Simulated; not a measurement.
# Phonon-limited resistivity of Ta2Al in the C11b ordering, part 4 of 5

Each step names its level of theory.

So far, coupling constant λ: step 6 (resistivity: q 2×2×2, k 6×6×6, scattering 8×8×8) 0.691; step 7 (k-mesh 8×8×8, scattering mesh 12×12×12) 0.621. Also log mean phonon energy ħω_log (meV): step 6 12; step 7 12.7.

The structure was built from a prototype and need not be the compound's stable phase.

## Step 10: Electron–phonon run: D3(BJ) dispersion, cutoff 350 eV

Level of this step: DFT PBEsol+D3(BJ), scalar-relativistic, plane waves, PAW.

A dispersion correction changes the cell and the soft modes.

The input, input.yaml:

```yaml
crystal:
  lattice:
    - [3.3739565842, 0.0, 0.0]
    - [0.0, 3.3739565842, 0.0]
    - [1.6869782921, 1.6869782921, 4.344072744]
  atoms:
    - { symbol: Al, position: [0.0, 0.0, 0.0] }
    - { symbol: Ta, position: [0.6670598126, 0.6670598126, 0.6658803748] }
    - { symbol: Ta, position: [0.3329401874, 0.3329401874, 0.3341196252] }
kpoints:
  mp_grid: { grid: [6, 6, 6] }
hamiltonian:
  xc: pbesol
  dispersion: d3bj
scf:
  occupations: { method: methfessel_paxton, width: 0.2 }
output:
  eigenvalues: true
basis:
  ecutwfc: 350.0
phonons:
  method: dfpt
  qmesh: [2, 2, 2]
  temperatures: { t_max: 1000, t_step: 50 }
  qpath:
    path:
      - [[0.0, 0.0, 0.0], [0.5, 0.5, 0.5], [0.5, 0.5, 0.75], [0.5, 0.0, 0.5], [0.0, 0.0, 0.0], [0.0, 0.0, 0.5], [0.42459593, 0.0, 0.71229796]]
      - [[0.57540407, 0.0, 0.28770204], [0.0, 0.0, 0.0]]
      - [[0.5, 0.5, 0.5], [0.57540407, 0.42459593, 0.5]]
      - [[0.42459593, 0.42459593, 0.92459593], [0.0, 0.0, 0.5]]
    npoints: 10
  electrical_resistivity:
    mesh: [8, 8, 8]
    temperatures: [20.0, 50.0, 77.0, 100.0, 150.0, 200.0, 300.0, 400.0, 600.0, 800.0]
  electron_occupations: "off"
```

Command:

```sh
$ dft run input.yaml --threads 4 --pin off --max-ram 8192MiB --backend cpu --events-out ev --progress --plain --runs-dir out
```

Numbers of over 12 decimals in the logs are rounded to 6 here.

Log:

```text
Warning: basis.ecutwfc = 350 eV is below the records' recommended 420 eV, and the density's cutoff is lower with it unless basis.ecutrho_ratio is high enough to keep the records' density cutoff: compare with a run at a higher cutoff
[...]
Crystal: 3 atoms, lattice volume = 49.451 Å³
Basis set: ecut = 350 eV, 761 PW (Γ), exchange–correlation on 64×64×64 points (8 copies of the dense FFT grid, shifted against one another)
Bands: 19, of which v1, the nominal top of the filled ones, is band 15 counted from 1 (14 counted from 0)
Symmetry: 16 space group operations
k-points: 30 of 216
[...]
SCF iter   1: F=—  HF=-20139.678500 eV  |F-HF|=—  |Δ(HF+E_count)|=         —  Δρ=4.79e-3  dr2=7.82e-3  ethr=1.77e-3  ⟨swp⟩=5.0  Hψ=2629  notcnv=0
[...]
SCF iter   8: F=-20139.676733 eV  HF=-20139.676733 eV  |F-HF|=3.64e-12  |Δ(HF+E_count)|=  1.46e-11  S|Δr|=    0.00e0  Δρ=5.14e-8  dr2=1.16e-12  ethr=1.00e-12  ⟨swp⟩=5.9  Hψ=2275  notcnv=0
SCF 1 converged in 8 iterations: F = -20139.676733 eV  dr2 = 1.16e-12
[...]
SCF iter   1: F=—  HF=-20139.678500 eV  |F-HF|=—  |Δ(HF+E_count)|=         —  Δρ=4.79e-3  dr2=7.82e-3  ethr=1.77e-3  ⟨swp⟩=5.0  Hψ=2629  notcnv=0
[...]
SCF iter   8: F=-20139.676733 eV  HF=-20139.676733 eV  |F-HF|=1.09e-11  |Δ(HF+E_count)|=  1.46e-11  S|Δr|=    0.00e0  Δρ=5.14e-8  dr2=1.16e-12  ethr=1.00e-12  ⟨swp⟩=3.0  Hψ=1283  notcnv=0
SCF 2 converged in 8 iterations: F = -20139.676733 eV  dr2 = 1.16e-12
[...]
SCF converged after 8 iterations
[...]
Free energy (F): -20139.676733 eV
[...]
Internal energy: -20139.668827 eV  (E = F + TS)
E sigma→0 (E₀):  -20139.674757 eV
Entropy (-TS):   -0.007907 eV (-2.636 meV/atom)
Fermi energy:    16.191287 eV
[...]
--- Band table (eV; the first three rows and the last of 30) ---
  k-point 0: bands = [... 11 lower, 15.2206, 16.2865, 16.3240, 16.3240, 16.7558, 17.7356, 17.7356, 20.1262]
  k-point 1: bands = [... 11 lower, 14.7976, 16.2391, 16.2391, 16.7256, 16.8287, 18.0149, 18.0149, 20.8274]
  k-point 2: bands = [... 11 lower, 13.9601, 16.0989, 16.0989, 16.9904, 17.6168, 18.7632, 18.7632, 20.7249]
  k-point 29: bands = [... 11 lower, 13.0704, 15.5319, 15.6664, 16.3998, 18.3562, 19.5027, 19.8213, 20.2469]
[...]
ASR residual: 2.282e-5 → 0.000e0 eV/Å²; symmetrization residual: 4.808e-8 eV/Å²
  pairwise dispersion correction: d3bj (s6 = 1.0, s8 = 2.9491, a1 = 0.4466, a2_bohr = 6.1742), with the weights of each atom's references fixed at the reference crystal's, and the forces and stress that the weights' published response gives there kept as a pressure on the atom's counted neighbours (hamiltonian.dispersion)
  ASR residual per site (eV/Å²): 2.28e-5 1.14e-5 1.14e-5
  Γ frequencies (cm⁻¹): 0.00 0.00 0.00 145.46 145.46 150.09 304.84 304.84 326.13
--- Phonons (arbitrary-q DFPT): 4 irreducible q on the 2×2×2 mesh ---
[...]
interpolated dispersion: 94 rows × 9 modes
[...]
--- Electrical resistivity: potentials and phonons of a 2×2×2 supercell ---
[...]
at the Fermi level of each mesh (of a tensor a third of its trace):
[...]
8×8×8                     1.4071              4.5610    0.6400    0.6823          12.736
          4×4×4                     1.6217              4.2253    0.8815    0.8366           9.863
  resistivity on the deck's mesh, µΩ·cm:
[...]
20.00     1.2057e-1              no     1.1734e-1     1.1734e-1     1.2703e-1       2.0346e-1         1.4928e-1
     50.00      2.4855e0              no      2.5683e0      2.5683e0      2.3199e0        2.9972e0          2.6698e0
     77.00      6.2575e0              no      6.5845e0      6.5845e0      5.6035e0        6.8687e0          6.5504e0
    100.00      9.6628e0              no      1.0228e1      1.0228e1      8.5319e0        1.0300e1          1.0037e1
    150.00      1.6916e1              no      1.7994e1      1.7994e1      1.4759e1        1.7672e1          1.7469e1
    200.00      2.3950e1              no      2.5527e1      2.5527e1      2.0794e1        2.4895e1          2.4687e1
    300.00      3.7791e1              no      4.0356e1      4.0356e1      3.2661e1        3.9224e1          3.8898e1
    400.00      5.1657e1              no      5.5211e1      5.5211e1      4.4549e1        5.3666e1          5.3128e1
    600.00      7.9475e1              no      8.5023e1      8.5023e1      6.8380e1        8.2849e1          8.1630e1
    800.00      1.0667e2              no      1.1423e2      1.1423e2      9.1538e1        1.1175e2          1.0944e2
[...]
vibrations of 8 cells: unjudged by the run; compare a larger repeat
[...]
```

Wall time 47 s (4 threads of Arm Neoverse V1, shared host); peak memory 0.63 GiB.

Numbers from this step:

| Item | Value |
| --- | --- |
| zero point energy | 0.1034 eV/cell |
| highest frequency, solved or plainly interpolated | 329.4 cm⁻¹ |
| Debye temperature (second moment) | 385 K |
| resistivity at 300 K | 37.79 μΩ cm, mean of the axes |
| coupling constant λ | 0.64 |
| density of states at the Fermi level | 1.407 states/eV a spin and cell |
| log mean phonon energy ħω_log | 12.74 meV |
| transport coupling constant λ_tr | 0.6832, 0.6832, 0.6806 (xx, yy, zz) |
| Drude plasma energy | 4.387, 4.387, 4.89 eV (xx, yy, zz) |
| resistivity times mean free path | 10.92, 10.92, 8.003 × 10⁻¹⁶ Ω m² (xx, yy, zz) |
| second-moment phonon energy ħω₂ | 16.37 meV, from the broadened α²F curve |

Some points of the scattering mesh along the symmetry lines, up to three branches each (those of largest λ), at most 39 rows; the frequencies are those of the scattering step, which can differ from the solved and plainly interpolated ones; single rows converge slowly. Mode couplings:

```
   q1   q2     q3  branch  ħω (meV)     λ_q  half width (meV)
  0.5  0.5    0.5       1      2.97    2.78             0.109
  0.5  0.5    0.5       2     14.38  0.0998            0.0912
  0.5  0.5    0.5       3     15.37  0.0679            0.0709
  0.5    0    0.5       1     11.55   0.183             0.108
  0.5    0    0.5       3     14.49   0.157             0.146
  0.5    0    0.5       6     19.98  0.0591             0.104
0.125    0  0.125       1      3.99   0.167            0.0118
0.125    0  0.125       4     17.71   0.155             0.215
0.125    0  0.125       6     18.22   0.135             0.198
    0    0  0.375       1      9.17   0.107            0.0398
    0    0  0.375       2      9.17   0.107            0.0398
    0    0  0.375       4     15.58   0.106             0.113
    0    0    0.5       1     10.46   0.115            0.0555
    0    0    0.5       2     10.46   0.115            0.0555
    0    0    0.5       5     15.34   0.123             0.128
```

By its own test the run is not converged in the mesh. λ = 0.64 and 37.8 μΩ cm at 300 K, against 0.691 and 43 in the run with q 2×2×2, k 6×6×6, scattering 8×8×8 (-7.4 % and -12.1 %). The run's own test puts 65 % between its two finest meshes on the component of the resistivity at 300 K that moves most, more than that change; on the next coarser mesh the mean ρ changes by -18.5 % between the two runs, against -12.1 % on the finest. By the run's own test λ moves by 38 % between its two finest scattering meshes. A setting like this serves as a test and not for results.

## Step 11: Electron–phonon run: finite displacements, step 0.01 Å

Finite displacements in a supercell are the other road to force constants and couplings; here with the base functional.

This step: DFT PBEsol, scalar-relativistic, plane waves, PAW.

The input, input.yaml:

```yaml
crystal:
  lattice:
    - [3.4090784622, 0.0, 0.0]
    - [0.0, 3.4090784622, 0.0]
    - [1.7045392311, 1.7045392311, 4.3955329149]
  atoms:
    - { symbol: Al, position: [0.0, 0.0, 0.0] }
    - { symbol: Ta, position: [0.6680069301, 0.6680069301, 0.6639861398] }
    - { symbol: Ta, position: [0.3319930699, 0.3319930699, 0.3360138602] }
kpoints:
  mp_grid: { grid: [6, 6, 6] }
hamiltonian:
  xc: pbesol
scf:
  occupations: { method: methfessel_paxton, width: 0.2 }
output:
  eigenvalues: true
phonons:
  method: fd
  supercell: [2, 2, 2]
  temperatures: { t_max: 1000, t_step: 50 }
  qpath:
    path:
      - [[0.0, 0.0, 0.0], [0.5, 0.5, 0.5], [0.5, 0.5, 0.75], [0.5, 0.0, 0.5], [0.0, 0.0, 0.0], [0.0, 0.0, 0.5], [0.42480985, 0.0, 0.71240493]]
      - [[0.57519015, 0.0, 0.28759507], [0.0, 0.0, 0.0]]
      - [[0.5, 0.5, 0.5], [0.57519015, 0.42480985, 0.5]]
      - [[0.42480985, 0.42480985, 0.92480985], [0.0, 0.0, 0.5]]
    npoints: 10
  electrical_resistivity:
    mesh: [8, 8, 8]
    temperatures: [20.0, 50.0, 77.0, 100.0, 150.0, 200.0, 300.0, 400.0, 600.0, 800.0]
  electron_occupations: "off"
  amplitude: 0.01
```

Log:

```text
[...]
Crystal: 24 atoms, lattice volume = 408.673 Å³
Basis set: ecut = 420 eV, 8001 PW (Γ), exchange–correlation on 96×96×144 points (8 copies of the dense FFT grid, shifted against one another)
Bands: 152, of which v1, the nominal top of the filled ones, is band 116 counted from 1 (115 counted from 0)
Symmetry: 128 space group operations
k-points: 6 of 27
[...]
SCF iter   1: F=—  HF=-161103.017525 eV  |F-HF|=—  |Δ(HF+E_count)|=         —  Δρ=3.83e-7  dr2=8.42e-10  ethr=4.31e-12  ⟨swp⟩=3.0  Hψ=2268  notcnv=0
[...]
SCF iter   2: F=-161103.017525 eV  HF=-161103.017525 eV  |F-HF|=3.49e-10  |Δ(HF+E_count)|=  5.82e-11  S|Δr|=    0.00e0  Δρ=2.38e-7  dr2=3.30e-10  ethr=1.00e-12  ⟨swp⟩=3.3  Hψ=2243  notcnv=0
SCF 1 converged in 2 iterations: F = -161103.017525 eV  dr2 = 3.30e-10
[...]
Symmetry: 2 space group operations
k-points: 10 of 27 (time reversal used)
[...]
SCF iter   7: F=-161103.017125 eV  HF=-161103.017125 eV  |F-HF|=8.73e-11  |Δ(HF+E_count)|=  2.91e-11  S|Δr|=    0.00e0  Δρ=3.81e-8  dr2=1.10e-11  ethr=1.00e-12  ⟨swp⟩=4.5  Hψ=4458  notcnv=0
SCF 2 converged in 7 iterations: F = -161103.017125 eV  dr2 = 1.10e-11
[...]
SCF iter   7: F=-161103.016789 eV  HF=-161103.016789 eV  |F-HF|=0.00e0  |Δ(HF+E_count)|=  1.16e-10  S|Δr|=    0.00e0  Δρ=5.81e-8  dr2=3.57e-11  ethr=1.00e-12  ⟨swp⟩=4.9  Hψ=4709  notcnv=0
SCF 3 converged in 7 iterations: F = -161103.016789 eV  dr2 = 3.57e-11
[...]
SCF iter   5: F=-161103.017105 eV  HF=-161103.017105 eV  |F-HF|=2.91e-11  |Δ(HF+E_count)|=  8.73e-11  S|Δr|=    0.00e0  Δρ=2.79e-8  dr2=3.67e-12  ethr=1.00e-12  ⟨swp⟩=4.0  Hψ=4410  notcnv=0
SCF 4 converged in 5 iterations: F = -161103.017105 eV  dr2 = 3.67e-12
[...]
Crystal: 3 atoms, lattice volume = 51.084 Å³
Basis set: ecut = 420 eV, 1015 PW (Γ), exchange–correlation on 48×48×72 points (8 copies of the dense FFT grid, shifted against one another)
Bands: 19, of which v1, the nominal top of the filled ones, is band 15 counted from 1 (14 counted from 0)
Symmetry: 16 space group operations
k-points: 30 of 216
[...]
SCF iter   1: F=—  HF=-20137.878987 eV  |F-HF|=—  |Δ(HF+E_count)|=         —  Δρ=4.68e-3  dr2=8.11e-3  ethr=1.77e-3  ⟨swp⟩=5.0  Hψ=2640  notcnv=0
[...]
SCF iter   7: F=-20137.877191 eV  HF=-20137.877191 eV  |F-HF|=3.27e-11  |Δ(HF+E_count)|=  5.57e-10  S|Δr|=    0.00e0  Δρ=2.52e-7  dr2=3.39e-11  ethr=3.45e-12  ⟨swp⟩=2.3  Hψ=1109  notcnv=0
SCF 5 converged in 7 iterations: F = -20137.877191 eV  dr2 = 3.39e-11
[...]
SCF converged after 2 iterations
[...]
Free energy (F): -161103.017525 eV
[...]
Internal energy: -161102.955424 eV  (E = F + TS)
E sigma→0 (E₀):  -161103.002000 eV
Entropy (-TS):   -0.062102 eV (-2.588 meV/atom)
Fermi energy:    15.582591 eV
[...]
--- Forces (eV/Å), atoms counted from 1 ---
  atom   1  Al     0.00000000    -0.00000000     0.00000000
  atom   2  Ta     0.00000000     0.00000000     0.02733469
  atom   3  Ta     0.00000000    -0.00000000    -0.02733469
  atom   4  Al     0.00000000     0.00000000     0.00000000
  atom   5  Ta     0.00000000    -0.00000000     0.02733469
  atom   6  Ta    -0.00000000     0.00000000    -0.02733469
  atom   7  Al     0.00000000    -0.00000000     0.00000000
  atom   8  Ta    -0.00000000    -0.00000000     0.02733469
  atom   9  Ta     0.00000000     0.00000000    -0.02733469
  atom  10  Al     0.00000000    -0.00000000     0.00000000
  atom  11  Ta     0.00000000    -0.00000000     0.02733469
  atom  12  Ta     0.00000000    -0.00000000    -0.02733469
  atom  13  Al    -0.00000000    -0.00000000     0.00000000
  atom  14  Ta     0.00000000    -0.00000000     0.02733469
  atom  15  Ta     0.00000000     0.00000000    -0.02733469
  atom  16  Al     0.00000000    -0.00000000     0.00000000
  atom  17  Ta     0.00000000     0.00000000     0.02733469
  atom  18  Ta     0.00000000     0.00000000    -0.02733469
  atom  19  Al    -0.00000000    -0.00000000     0.00000000
  atom  20  Ta     0.00000000     0.00000000     0.02733469
  atom  21  Ta     0.00000000     0.00000000    -0.02733469
  atom  22  Al    -0.00000000    -0.00000000    -0.00000000
  atom  23  Ta     0.00000000     0.00000000     0.02733469
  atom  24  Ta     0.00000000     0.00000000    -0.02733469
  max |Σ_I F_I| component: 2.43e-17 eV/Å
--- Band table (eV; the first three rows and the last of 6) ---
  k-point 0: bands = [... 112 lower, 15.6318, 15.6318, 15.6318, 15.6318, 15.7479, 15.7479, 15.8191, 16.1264, ... 32 higher]
  k-point 1: bands = [... 112 lower, 15.5625, 15.5625, 15.6793, 15.6793, 15.7658, 15.7658, 16.1931, 16.2300, ... 32 higher]
  k-point 2: bands = [... 112 lower, 15.3842, 15.3842, 15.4205, 15.4213, 15.6353, 15.6353, 15.7890, 16.4562, ... 32 higher]
  k-point 5: bands = [... 112 lower, 15.2771, 15.2785, 15.5438, 15.5438, 15.5438, 15.5438, 15.5893, 15.9290, ... 32 higher]
--- Phonons: 3 displaced members + reference (amplitude 0.01 Å, Σ member SCF iterations 19) ---
  symmetry images taken by strict's conditions (phonons.symmetry_images: auto; settled by the scattering of the electrons by the phonons, which is asked for)
  ASR residual: 2.106e-4 → 0.000e0 eV/Å²; symmetrization residual: 8.598e-5 eV/Å²
  largest component of a force at the reference: 2.7e-2 eV/Å
  ASR residual per site (eV/Å²): 2.11e-4 5.67e-5 5.67e-5
  Γ frequencies (cm⁻¹): 0.00 0.00 0.00 138.73 138.73 142.02 286.54 286.54 309.87
[...]
--- Electrical resistivity: potentials and phonons of a 2×2×2 supercell ---
[...]
at the Fermi level of each mesh (of a tensor a third of its trace):
[...]
8×8×8                     1.4827              4.4188    0.6915    0.7265          12.000
          4×4×4                     1.6752              4.0098    0.9739    0.8768           8.693
  resistivity on the deck's mesh, µΩ·cm:
[...]
20.00     1.6237e-1              no     1.5328e-1     1.5328e-1     1.8055e-1       2.6961e-1         2.0462e-1
     50.00      2.9937e0              no      3.0004e0      3.0004e0      2.9803e0        3.5775e0          3.2451e0
     77.00      7.2967e0              no      7.4501e0      7.4501e0      6.9898e0        7.9945e0          7.6956e0
    100.00      1.1138e1              no      1.1441e1      1.1441e1      1.0532e1        1.1894e1          1.1650e1
    150.00      1.9345e1              no      1.9971e1      1.9971e1      1.8093e1        2.0314e1          2.0102e1
    200.00      2.7346e1              no      2.8286e1      2.8286e1      2.5465e1        2.8610e1          2.8351e1
    300.00      4.3007e1              no      4.4564e1      4.4564e1      3.9893e1        4.4941e1          4.4505e1
    400.00      5.8341e1              no      6.0511e1      6.0511e1      5.4003e1        6.1015e1          6.0309e1
    600.00      8.8122e1              no      9.1574e1      9.1574e1      8.1220e1        9.2585e1          9.0947e1
    800.00      1.1682e2              no      1.2175e2      1.2175e2      1.0696e2        1.2344e2          1.2036e2
[...]
vibrations of 8 cells: unjudged by the run; compare a larger repeat
[...]
```

Run time: 72 s. Hardware: 4 threads; peak memory 1.6 GiB; 4.6 min of CPU time.

This step gave:

```yaml
volume_per_atom: 17.03 Å³
zero_point_energy: 0.09803 eV/cell
highest_frequency_solved_or_plainly_interpolated: 313.2 cm⁻¹
debye_temperature_second_moment: 364 K
resistivity_at_300_k: 43.01 μΩ cm, mean of the axes
coupling_constant_lambda: 0.6915
density_of_states_at_the_fermi_level: 1.483 states/eV a spin and cell
log_mean_phonon_energy_omega_log: 12 meV
transport_coupling_constant_lambda_tr: 0.7207, 0.7207, 0.7382 (xx, yy, zz)
drude_plasma_energy: 4.31, 4.31, 4.629 eV (xx, yy, zz)
resistivity_times_mean_free_path: 10.98, 10.98, 8.697 × 10⁻¹⁶ Ω m² (xx, yy, zz)
second_moment_phonon_energy_omega: 15.72 meV, from the broadened α²F curve
```

The Eliashberg function α²F has structure finer than the step of the table below, so its rows give means over 1 meV, whole bins alone (the curve runs from 0.152 to 38.7 meV). Peaks (meV: height): α²F 10.5: 0.357, 13.2: 0.443, 16.2: 0.654, 35.0: 0.780; α²F tr 10.5: 0.388, 13.2: 0.557, 16.2: 0.772, 35.0: 0.636.

The Eliashberg function α²F by phonon energy; means over each step:

```
phonon energy (meV)      α²F   α²F tr
                  1   6.8e-6   6.8e-6
                  2   2.6e-4   1.5e-4
                  3  0.00310  0.00182
                  4   0.0235   0.0142
                  5   0.0585   0.0380
                  6    0.105   0.0736
                  7    0.128   0.0975
                  8    0.158    0.131
                  9    0.181    0.168
                 10    0.287    0.298
                 11    0.231    0.248
                 12    0.203    0.227
                 13    0.356    0.431
                 14    0.226    0.294
                 15    0.316    0.404
                 16    0.492    0.588
                 17    0.423    0.461
                 18    0.389    0.462
                 19    0.274    0.370
                 20   0.0793    0.105
                 21   0.0157   0.0172
                 22  0.00147  0.00108
                 23        0        0
                 24        0        0
                 25        0        0
                 26        0        0
                 27        0        0
                 28        0        0
                 29        0        0
                 30        0        0
                 31        0        0
                 32        0        0
                 33        0        0
                 34   0.0110  0.00930
                 35    0.492    0.414
                 36    0.215    0.202
                 37  0.00240  0.00208
                 38   0.0716   0.0972
```

Resistivity, by row:

```
T (K)  ρ_xx (μΩ cm)    ρ_yy    ρ_zz  ρ by Ziman's lowest order, mean  ρ by relaxation times, mean  within 2 % of the coarser mesh
   20        0.1533  0.1533  0.1805                           0.2696                       0.2046                              no
   50             3       3    2.98                            3.578                        3.245                              no
   77          7.45    7.45    6.99                            7.995                        7.696                              no
  100         11.44   11.44   10.53                            11.89                        11.65                              no
  150         19.97   19.97   18.09                            20.31                         20.1                              no
  200         28.29   28.29   25.47                            28.61                        28.35                              no
  300         44.56   44.56   39.89                            44.94                         44.5                              no
  400         60.51   60.51      54                            61.02                        60.31                              no
  600         91.57   91.57   81.22                            92.58                        90.95                              no
  800         121.8   121.8     107                            123.4                        120.4                              no
```

By its own test the run is not converged in the mesh. λ = 0.692 and 43.0 μΩ cm at 300 K, against 0.691 and 43 in the run with q 2×2×2, k 6×6×6, scattering 8×8×8 (+0.0 % and +0.0 %). By the run's own test λ moves by 41 % between its two finest scattering meshes.

(Continued in part 5 of 5.)

[Logs are printed without paths, hosts, clocks, repeated set-up lines and the standing remarks that a program may print on its own settings, such as how far it seeks lower states.]

[Hosts, paths, dates, database ids (printed as entryN), source tags and the programs' standing remarks are cut or masked in the printed files.]
